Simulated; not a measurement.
# OH on Al(100), bridge start, 2x2 cell: photoemission fingerprints, part 2 of 3

Wanted: core-level shifts and unfolded surface bands for OH on Al(100), bridge start, 2x2 cell.

DFT, PBE, plane-wave PAW, default files, scalar-relativistic.

So far, work function, upper face (eV): step 2 (the clean face) 4.27; step 3 (relaxation) 3.01.

### 4. Bands by layer (continued)

A(k,E), middle over k along the path and E. Zero: Fermi level.

Ten even steps from '_' (0.01 eV⁻¹) to '@' (2.16 eV⁻¹), each cell a mean:
```
====----..__..--__--==::::______--____..__..____________..**====::====
::..::::....--..----::::________......__....________........==::==..::
..::::==----__..==::..::__________......::__..__........__..##==--....
----====::....--::====____________--::..______..............----..----
++==--::....==::--........______..::::..__..__..............__**--==++
::--==..--==----..--______......____..____....__..........____--++::::
::------==--==----__________________--..::....__::....______..::##==::
####==::::==::--::____________________..........__________......::==##
--++--==--::--::__..__________________--..::....________..::..__::@@--
%%++==--::--::..____..______________....::....__........::..__..--::%%
==----..==..__..______......__......____::....__::::::::____..--..--==
++++==--....____..______________________--::........______..--..::--++
==--..::__..______....______________....__..__--________::--....--**==
__--::__..__..________..__________..______----__....::--::__..--==::__
____..__..____..__________........________....__----::..__..==----____
____--::__..____..______________________..__----______..------++______
______....__..____..__________________..____..::....--==----++________
______::..__..______..______________..______::--====--::++++__________
________....__..______....______....______..__::::--++**--____________
________::..____..________......________..__....++++::..______________
__________::..____..__________________..____..::______________________
__________......__....______________..____......______________________
```
Columns: k along the path (Å⁻¹) from 0 to 3.75; rows upwards: E (eV) from -7.7 to 3.49.

A(k,E), bottom over k along the path and E. Zero: Fermi level.

Values in eV⁻¹, 12 rows by 16 columns, each cell a mean:
```
0.88 0.82 0.42 0.62 0.78 0.60 0.35 0.53 0.39 0.35 0.29 0.23 0.36 0.94 0.99 0.86
0.61 1.00 0.68 0.66 0.74 0.22 0.12 0.24 0.45 0.37 0.32 0.54 0.45 0.70 1.06 0.58
1.21 0.79 0.77 0.76 0.57 0.35 0.32 0.37 0.52 0.25 0.38 0.44 0.52 0.46 0.91 1.23
0.90 0.93 0.91 0.73 0.15 0.05 0.08 0.06 0.33 0.44 0.43 0.51 0.36 0.22 0.91 0.97
1.25 0.84 0.80 0.52 0.23 0.04 0.03 0.04 0.31 0.49 0.50 0.12 0.23 0.54 0.39 1.25
1.15 0.77 0.51 0.30 0.24 0.33 0.24 0.31 0.29 0.56 0.32 0.64 0.65 0.33 0.55 1.03
0.80 0.50 0.26 0.15 0.30 0.13 0.20 0.14 0.24 0.48 0.44 0.26 0.20 0.54 0.58 0.87
0.26 0.32 0.24 0.20 0.14 0.34 0.31 0.35 0.22 0.25 0.55 0.59 0.65 0.50 0.82 0.25
0.07 0.37 0.22 0.24 0.13 0.07 0.13 0.08 0.08 0.31 0.58 0.31 0.48 0.85 0.49 0.04
0.02 0.27 0.30 0.20 0.28 0.16 0.06 0.12 0.32 0.15 0.43 0.87 0.83 0.60 0.07 0.02
0.01 0.09 0.36 0.26 0.15 0.28 0.37 0.31 0.12 0.26 0.37 0.77 0.51 0.07 0.02 0.01
0.01 0.02 0.28 0.29 0.27 0.11 0.03 0.09 0.26 0.26 0.37 0.07 0.04 0.02 0.01 0.01
```
Columns: k along the path (Å⁻¹) from 0 to 3.75; rows upwards: E (eV) from -7.7 to 3.49.

Peaks of A(k,E) at the labelled points: for each region the eleven nearest the zero at most, each over 6 % of that point's highest, less those above the energy where the solved bands run out; weight and spread sum the levels within three half widths or 0.3 eV, so near peaks share levels. Peaks of the spectral function, the first 40 of 124 rows:

| point | weight on | E (eV) | A (1/eV) | weight near the peak | rms spread of levels (eV) |
| --- | --- | --- | --- | --- | --- |
| M | total | -7.14 | 0.52 | 0.234 | 0 |
| M | total | -5 | 0.313 | 0.149 | 0.156 |
| M | total | -3.64 | 0.369 | 0.138 | 0.11 |
| M | total | -2.6 | 4.434 | 2.015 | 0.059 |
| M | total | -1.76 | 4.102 | 2.164 | 0.172 |
| M | total | -1.28 | 5.08 | 2.386 | 0.061 |
| M | total | -0.4 | 5.168 | 3.649 | 0.164 |
| M | total | 1.42 | 5.139 | 3.162 | 0.146 |
| M | total | 1.96 | 1.558 | 1.003 | 0.247 |
| M | total | 3.04 | 2.687 | 2.237 | 0.236 |
| M | total | 3.5 | 3.067 | 2.542 | 0.2 |
| M | top | -6.3 | 0.103 | 0.034 | 0.048 |
| M | top | -5.68 | 0.249 | 0.134 | 0.149 |
| M | top | -5 | 0.268 | 0.145 | 0.154 |
| M | top | -3.74 | 0.221 | 0.125 | 0.108 |
| M | top | -2.6 | 0.257 | 0.121 | 0.17 |
| M | top | -1.78 | 0.802 | 0.448 | 0.158 |
| M | top | -1.3 | 0.312 | 0.291 | 0.22 |
| M | top | -0.38 | 1.187 | 0.782 | 0.146 |
| M | top | 1.42 | 1.281 | 0.804 | 0.149 |
| M | top | 1.94 | 0.37 | 0.255 | 0.258 |
| M | top | 3.04 | 0.59 | 0.45 | 0.236 |
| M | middle | -2.6 | 2.451 | 1.121 | 0.032 |
| M | middle | -1.76 | 1.426 | 0.725 | 0.177 |
| M | middle | -1.26 | 2.637 | 1.28 | 0.059 |
| M | middle | -0.42 | 1.915 | 1.301 | 0.161 |
| M | middle | 1.42 | 1.58 | 0.994 | 0.148 |
| M | middle | 1.94 | 0.438 | 0.267 | 0.249 |
| M | middle | 3.04 | 0.889 | 0.802 | 0.238 |
| M | middle | 3.48 | 1.174 | 0.944 | 0.195 |
| M | bottom | -2.6 | 1.723 | 0.772 | 0.043 |
| M | bottom | -1.76 | 1.877 | 0.99 | 0.161 |
| M | bottom | -1.28 | 2.142 | 1.004 | 0.061 |
| M | bottom | -0.4 | 2.081 | 1.564 | 0.173 |
| M | bottom | -0.1 | 1.659 | 1.664 | 0.206 |
| M | bottom | 1.42 | 2.275 | 1.362 | 0.142 |
| M | bottom | 1.96 | 0.75 | 0.48 | 0.24 |
| M | bottom | 3.04 | 1.206 | 0.984 | 0.23 |
| M | bottom | 3.48 | 1.341 | 1.079 | 0.197 |
| Γ | total | -5.7 | 0.334 | 0.135 | 0.189 |

The DOS has structure finer than the step of the table below, so its rows give means over 1 eV, whole bins alone (the curve runs from -23.7 to 3.23 eV). Peaks (eV: height): total -1.5: 10.2, -0.7: 9.92, 1.7: 12.5, 2.9: 12.8; Al 3p -1.5: 7.06, -0.7: 6.97, 1.7: 8.08, 2.9: 7.29; Al 3s -3.7: 2.99, -2.9: 2.78, -1.5: 2.83, 1.7: 3.17; O 2p -10.2: 3.00, -7.1: 2.20, -5.2: 1.55; H 1s -21.8: 0.869, -10.2: 0.602, 2.9: 0.375.

The DOS by E, zero at the Fermi level; means over each step; values in states/eV/cell:

| E (eV) | total | Al 3p | Al 3s | O 2p | H 1s | O 2s |
| --- | --- | --- | --- | --- | --- | --- |
| -23 | 0 | 0 | 0 | 0 | 0 | 0 |
| -22 | 1.93 | 0.157 | 0.0534 | 0.0206 | 0.251 | 1.44 |
| -21 | 0.0683 | 0.00554 | 0.00189 | 7.3e-4 | 0.00889 | 0.0507 |
| -20 | 0 | 0 | 0 | 0 | 0 | 0 |
| -19 | 0 | 0 | 0 | 0 | 0 | 0 |
| -18 | 0 | 0 | 0 | 0 | 0 | 0 |
| -17 | 0 | 0 | 0 | 0 | 0 | 0 |
| -16 | 0 | 0 | 0 | 0 | 0 | 0 |
| -15 | 0 | 0 | 0 | 0 | 0 | 0 |
| -14 | 0 | 0 | 0 | 0 | 0 | 0 |
| -13 | 0 | 0 | 0 | 0 | 0 | 0 |
| -12 | 0 | 0 | 0 | 0 | 0 | 0 |
| -11 | 0.571 | 0.135 | 0.350 | 0.0715 | 0.0122 | 8.9e-4 |
| -10 | 3.40 | 1.01 | 0.987 | 1.13 | 0.228 | 0.0247 |
| -9 | 3.03 | 1.69 | 1.17 | 0.130 | 0.0275 | 0.00834 |
| -8 | 4.23 | 2.46 | 1.48 | 0.250 | 0.0123 | 0.00940 |
| -7 | 5.65 | 2.85 | 1.62 | 1.15 | 0.00728 | 0.00887 |
| -6 | 6.29 | 3.75 | 1.83 | 0.662 | 0.00619 | 0.0126 |
| -5 | 6.94 | 3.92 | 1.85 | 1.09 | 0.00510 | 0.0131 |
| -4 | 6.74 | 4.16 | 2.21 | 0.267 | 0.00457 | 0.0131 |
| -3 | 7.25 | 4.65 | 2.33 | 0.129 | 0.00433 | 0.0162 |
| -2 | 8.04 | 5.61 | 2.17 | 0.0854 | 0.00519 | 0.0175 |
| -1 | 8.76 | 6.09 | 2.32 | 0.0696 | 0.00667 | 0.0213 |
| 0 | 8.62 | 5.86 | 2.28 | 0.0556 | 0.0112 | 0.0281 |
| 1 | 9.03 | 5.97 | 2.33 | 0.0434 | 0.0243 | 0.0318 |
| 2 | 10.8 | 6.80 | 2.59 | 0.0531 | 0.122 | 0.0601 |

This run's widths, added to any smearing of the DOS itself: Gaussian 0.6 eV, Lorentzian 0.05 eV plus 0.05 an eV of depth. The intensity by binding energy, zero at the Fermi level; values in % of the maximum within 13 eV:

| binding energy (eV) | 21.2 eV | 40.8 eV | 100 eV | 1486.7 eV | 9251.7 eV |
| --- | --- | --- | --- | --- | --- |
| -1 | 0.742 | 0.779 | 1.07 | 1.87 | 1.80 |
| 0 | 9.98 | 11.5 | 21.3 | 48.7 | 47.0 |
| 1 | 19.7 | 22.5 | 41.8 | 97.7 | 94.9 |
| 2 | 20.5 | 23.0 | 40.3 | 92.5 | 90.4 |
| 3 | 25.3 | 26.8 | 42.1 | 96.9 | 97.2 |
| 4 | 36.5 | 37.2 | 48.6 | 89.0 | 89.5 |
| 5 | 89.0 | 89.0 | 90.8 | 79.6 | 76.5 |
| 6 | 64.7 | 64.9 | 69.4 | 73.8 | 71.9 |
| 7 | 88.7 | 88.0 | 86.8 | 68.9 | 66.2 |
| 8 | 36.9 | 36.0 | 41.1 | 59.8 | 59.9 |
| 9 | 26.9 | 24.1 | 27.7 | 45.1 | 46.2 |
| 10 | 82.8 | 70.9 | 64.7 | 40.0 | 38.3 |
| 11 | 25.0 | 21.6 | 20.2 | 16.5 | 16.5 |
| 12 | - | 4.08 | 4.02 | 3.58 | 3.42 |
| 13 | - | 1.90 | 2.00 | 1.98 | 1.79 |
| 14 | - | 1.20 | 1.39 | 1.53 | 1.29 |
| 15 | - | 0.896 | 1.17 | 1.42 | 1.12 |
| 16 | - | 0.771 | 1.15 | 1.54 | 1.13 |
| 17 | - | 0.767 | 1.33 | 1.92 | 1.31 |
| 18 | - | 0.908 | 1.80 | 2.76 | 1.80 |
| 19 | - | 1.36 | 3.02 | 4.80 | 3.01 |
| 20 | - | 2.89 | 6.92 | 11.3 | 6.91 |
| 21 | - | 11.0 | 27.3 | 44.9 | 27.3 |
| 22 | - | 19.6 | 48.8 | 80.3 | 48.8 |
| 23 | - | 4.88 | 12.0 | 19.7 | 12.0 |

Maxima picked by a test of local sharpness, so broad peaks and shoulders can be missing; peaks within 0.45 eV of a curve's cut are left out. Valence peaks, by row:

| photon energy (eV) | binding energy (eV) | height (% of the maximum within 13 eV) | main shell | its share (%) |
| --- | --- | --- | --- | --- |
| 21.2 | 10.2 | 89.73 | O 2p | 77.81 |
| 21.2 | 7.1 | 90.67 | O 2p | 89.5 |
| 21.2 | 5.3 | 100 | O 2p | 89.99 |
| 21.2 | 1.5 | 20.97 | Al 3s | 48.45 |
| 40.8 | 21.75 | 21.98 | O 2s | 83.39 |
| 40.8 | 10.2 | 76.76 | O 2p | 89.83 |
| 40.8 | 7.1 | 89.91 | O 2p | 89.14 |
| 40.8 | 5.3 | 100 | O 2p | 88.87 |
| 40.8 | 1.5 | 23.73 | Al 3p | 34.96 |
| 100 | 21.75 | 54.8 | O 2s | 95.75 |
| 100 | 10.2 | 69.31 | O 2p | 84.36 |
| 100 | 7.1 | 88.54 | O 2p | 76.75 |
| 100 | 5.3 | 100 | O 2p | 75.36 |
| 100 | 2.7 | 42.92 | Al 3p | 42.55 |
| 100 | 1.45 | 42.69 | Al 3p | 50.59 |
| 1487 | 21.75 | 90.13 | O 2s | 98.21 |
| 1487 | 7.2 | 70.38 | Al 3s | 82.03 |
| 1487 | 4.95 | 79.69 | Al 3s | 80.43 |
| 1487 | 3.7 | 95.14 | Al 3s | 85.14 |
| 1487 | 2.75 | 100 | Al 3s | 84.33 |
| 1487 | 1.4 | 99.8 | Al 3s | 82.08 |
| 9252 | 21.75 | 54.75 | O 2s | 97.52 |
| 9252 | 7.25 | 67.8 | Al 3s | 96.97 |
| 9252 | 4.85 | 77.11 | Al 3s | 96.59 |
| 9252 | 3.7 | 95.97 | Al 3s | 97.18 |
| 9252 | 2.75 | 100 | Al 3s | 96.93 |
| 9252 | 1.4 | 97.48 | Al 3s | 96.39 |

From the Fermi level. Planar mean, electrostatic potential against z:

z (Å), planar mean, electrostatic potential (eV) and a bar from the least value:
```
      0.0       3.65 ############################
      0.5       3.91 #############################
      1.0       4.16 ##############################
      1.5       4.31 ##############################
      2.0       4.31 ##############################
      2.5       4.31 ##############################
      3.0       4.31 ##############################
      3.5       4.31 ##############################
      4.0       4.30 ##############################
      4.5       4.28 ##############################
      5.0       4.22 ##############################
      5.5       3.98 #############################
      6.0       3.16 ###########################
      6.5       0.54 ###################
      7.0      -4.69 ####
      7.5      -5.89 #
      8.0      -5.16 ###
      8.5      -2.22 ###########
      9.0      -5.15 ###
      9.5      -6.09 
     10.0      -5.36 ##
     10.5      -2.20 ###########
     11.0      -4.96 ###
     11.5      -6.05 
     12.0      -5.38 ##
     12.5      -2.18 ###########
     13.0      -4.83 ####
     13.5      -6.11 
     14.0      -5.45 ##
     14.5      -2.02 ############
     15.0      -4.16 ######
     15.5      -6.02 
     16.0      -5.52 ##
     16.5      -2.17 ###########
     17.0       0.51 ###################
     17.5       2.41 #########################
     18.0       2.40 ########################
     18.5       2.88 ##########################
     19.0       2.97 ##########################
     19.5       2.99 ##########################
     20.0       3.00 ##########################
     20.5       3.00 ##########################
     21.0       3.00 ##########################
     21.5       3.00 ##########################
     22.0       3.00 ##########################
     22.5       3.00 ##########################
     23.0       3.00 ##########################
     23.5       3.00 ##########################
     24.0       3.00 ##########################
     24.5       3.22 ###########################
     25.0       3.48 ############################
```

The intensity has structure finer than the step of the table below, so its rows give means over 1 eV, whole bins alone (the curve runs from -23.7 to 1.43 eV). Peaks (eV: height): O K -10.2: 82.0, -7.1: 93.4, -5.3: 99.7; O K, E along x -7.1: 253; O K, E along y -5.3: 260; O K, E along z -10.2: 241; Al K-beta -0.8: 99.9.

Shapes are the site's partial DOS without matrix elements, which overweights lines from ligand s bands. Intensity against emission energy less the core level's binding energy, zero at the Fermi level; means over each step; 7 of 9 lines; values in % of the unpolarised maximum:

| emission energy less the core level's binding energy (eV) | O K | O K, E along x | O K, E along y | O K, E along z | Al K-beta | Al K-beta, E along x | Al K-beta, E along y |
| --- | --- | --- | --- | --- | --- | --- | --- |
| -23 | 0.360 | 0.133 | 0.0981 | 0.849 | 0.575 | 0.889 | 0.268 |
| -22 | 0.896 | 0.152 | 0.110 | 2.42 | 1.25 | 2.13 | 0.370 |
| -21 | 0.654 | 0.174 | 0.125 | 1.66 | 0.965 | 1.57 | 0.370 |
| -20 | 0.362 | 0.202 | 0.142 | 0.741 | 0.541 | 0.735 | 0.361 |
| -19 | 0.342 | 0.237 | 0.163 | 0.625 | 0.474 | 0.564 | 0.403 |
| -18 | 0.386 | 0.282 | 0.190 | 0.687 | 0.502 | 0.560 | 0.469 |
| -17 | 0.471 | 0.342 | 0.224 | 0.846 | 0.576 | 0.621 | 0.561 |
| -16 | 0.605 | 0.423 | 0.268 | 1.13 | 0.693 | 0.736 | 0.689 |
| -15 | 0.825 | 0.537 | 0.326 | 1.61 | 0.871 | 0.918 | 0.874 |
| -14 | 1.22 | 0.704 | 0.406 | 2.55 | 1.15 | 1.21 | 1.16 |
| -13 | 2.06 | 0.967 | 0.519 | 4.69 | 1.65 | 1.75 | 1.66 |
| -12 | 4.62 | 1.42 | 0.691 | 11.7 | 2.79 | 2.99 | 2.78 |
| -11 | 23.6 | 2.32 | 0.972 | 67.6 | 7.22 | 8.03 | 7.00 |
| -10 | 61.7 | 4.62 | 1.50 | 179 | 17.9 | 19.8 | 17.4 |
| -9 | 21.5 | 13.5 | 2.75 | 48.3 | 28.9 | 30.4 | 29.8 |
| -8 | 33.0 | 73.5 | 6.34 | 19.1 | 41.0 | 41.6 | 41.9 |
| -7 | 77.0 | 200 | 19.5 | 11.1 | 49.7 | 50.2 | 52.3 |
| -6 | 62.8 | 66.3 | 115 | 7.51 | 60.5 | 59.7 | 63.7 |
| -5 | 79.9 | 27.8 | 206 | 5.57 | 66.1 | 68.5 | 69.9 |
| -4 | 28.5 | 15.2 | 66.3 | 3.91 | 71.7 | 77.5 | 74.8 |
| -3 | 14.2 | 11.2 | 28.4 | 2.90 | 82.4 | 87.6 | 88.1 |
| -2 | 9.19 | 9.41 | 16.0 | 2.18 | 93.6 | 91.9 | 95.2 |
| -1 | 7.02 | 8.04 | 11.6 | 1.45 | 97.8 | 88.9 | 94.2 |
| 0 | 3.59 | 4.38 | 5.46 | 0.758 | 52.9 | 46.3 | 48.4 |

Window up to 3.2 eV. Shell moments, by row:

| element | shell | occupied states an atom | centre of occupied part (eV) | rms width of occupied part (eV) | centre up to the window's top (eV) | rms width up to the window's top (eV) |
| --- | --- | --- | --- | --- | --- | --- |
| H | 1s | 0.5838 | -14.75 | 6.504 | -7.872 | 9.846 |
| O | 2s | 1.644 | -20.11 | 5.076 | -18.21 | 7.861 |
| O | 2p | 5.088 | -6.91 | 2.55 | -6.593 | 2.999 |
| Al | 3s | 0.9693 | -4.71 | 3.081 | -2.839 | 3.917 |
| Al | 3p | 1.966 | -4.071 | 2.96 | -2.077 | 3.674 |

Shapes are the site's partial DOS without matrix elements, which overweights lines from ligand s bands. Emission peaks, by row:

| line | energy (eV) | height (%) |
| --- | --- | --- |
| O K | -10.2 | 82.33 |
| O K | -7.1 | 93.8 |
| O K | -5.3 | 100 |
| O K, E along x | -7.1 | 254.3 |
| O K, E along y | -5.3 | 260.1 |
| O K, E along z | -10.2 | 241.9 |
| Al K-beta | -4.95 | 67.09 |
| Al K-beta | -3.7 | 76.67 |
| Al K-beta | -1.5 | 98.87 |
| Al K-beta | -0.75 | 100 |
| Al K-beta, E along x | -4.85 | 70.63 |
| Al K-beta, E along x | -3.8 | 82.34 |
| Al K-beta, E along x | -2.4 | 96.98 |
| Al K-beta, E along x | -1.5 | 90.86 |
| Al K-beta, E along x | -0.7 | 91.93 |
| Al K-beta, E along y | -5 | 71.03 |
| Al K-beta, E along y | -3.7 | 80.16 |
| Al K-beta, E along y | -2.35 | 99.25 |
| Al K-beta, E along y | -1.45 | 96.22 |
| Al K-beta, E along y | -0.75 | 96.13 |
| Al K-beta, E along z | -5.6 | 61.63 |
| Al K-beta, E along z | -0.8 | 111.9 |
| Al L2,3 | -6.2 | 69.83 |
| Al L2,3 | -5.7 | 68.72 |
| Al L2,3 | -4.8 | 75.26 |
| Al L2,3 | -3.7 | 98.97 |
| Al L2,3 | -2.8 | 100 |
| Al L2,3 | -1.45 | 99.28 |
| Al L2,3 | -0.65 | 93.6 |
| Al L2,3 | -0.15 | 78.18 |

Recipe: projected DOS times atomic cross section and asymmetry factor (linear light, 0° from the polarisation), occupied states only, Fermi edge at 77 K, a Lorentzian width of 0.05 eV growing by 0.05 eV per eV of binding energy, and a resolution of 0.6 eV. Each atom is damped by exp[−depth/(λ cos θ)], θ = 0° from the normal, λ from the universal curve. Curves are cut 10 eV under the photon energy, above any shell that the free atom's threshold puts out of reach, or at the lower edge of the window: 11.2 eV at 21.2 eV, 23.7 eV at 40.8 eV, 23.7 eV at 100 eV, 23.7 eV at 1486.7 eV and 23.7 eV at 9251.7 eV. Matrix elements of the solid and inelastic losses aren't modelled, nor non-dipole terms, which matter above 3 keV.

How the area divides among the shells (%):

| shell | 21.2 eV | 40.8 eV | 100 eV | 1486.7 eV | 9251.7 eV |
| --- | --- | --- | --- | --- | --- |
| H 1s | 5.5 | 1.9 | 0.4 | 0.0 | 0.0 |
| O 2s | 0.0 | 7.3 | 16.6 | 20.0 | 13.2 |
| O 2p | 75.3 | 70.4 | 47.5 | 2.1 | 0.2 |
| Al 3s | 15.6 | 10.8 | 15.4 | 67.7 | 85.1 |
| Al 3p | 3.6 | 9.6 | 20.0 | 10.1 | 1.5 |

Cross sections used, in Mb an electron:

| shell | 21.2 eV | 40.8 eV | 100 eV | 1486.7 eV | 9251.7 eV |
| --- | --- | --- | --- | --- | --- |
| H 1s | 1.9 | 0.29 | 0.019 | 3.0e-6 | 6.0e-9 |
| O 2s | - | 0.40 | 0.26 | 9.4e-4 | 4.8e-6 |
| O 2p | 2.7 | 1.6 | 0.29 | 6.3e-5 | 5.3e-8 |
| Al 3s | 0.15 | 0.15 | 0.053 | 3.5e-4 | 2.9e-6 |
| Al 3p | 0.070 | 0.10 | 0.040 | 4.0e-5 | 5.9e-8 |

Cost of the run (SCF, states at listed k-points, fields at the nuclei and DOS, PBE, Al20HO, 22 atoms, k-mesh 8×8×1, cutoff 420 eV): 47 s of wall time on 4 threads of Intel Xeon 6975P-C (Granite Rapids), shared host.

[end of part 2 of 3]

[Logs are printed without paths, hosts, clocks, repeated set-up lines and the standing remarks that a program may print on its own settings, such as how far it seeks lower states.]

[Hosts, paths, dates, database ids (printed as entryN), source tags and the programs' standing remarks are cut or masked in the printed files.]

[Maps of the electrostatic potential energy from the program leave out the sawtooth potential of an applied field or a dipole correction, so their vacuum need not be flat; work functions include it.]
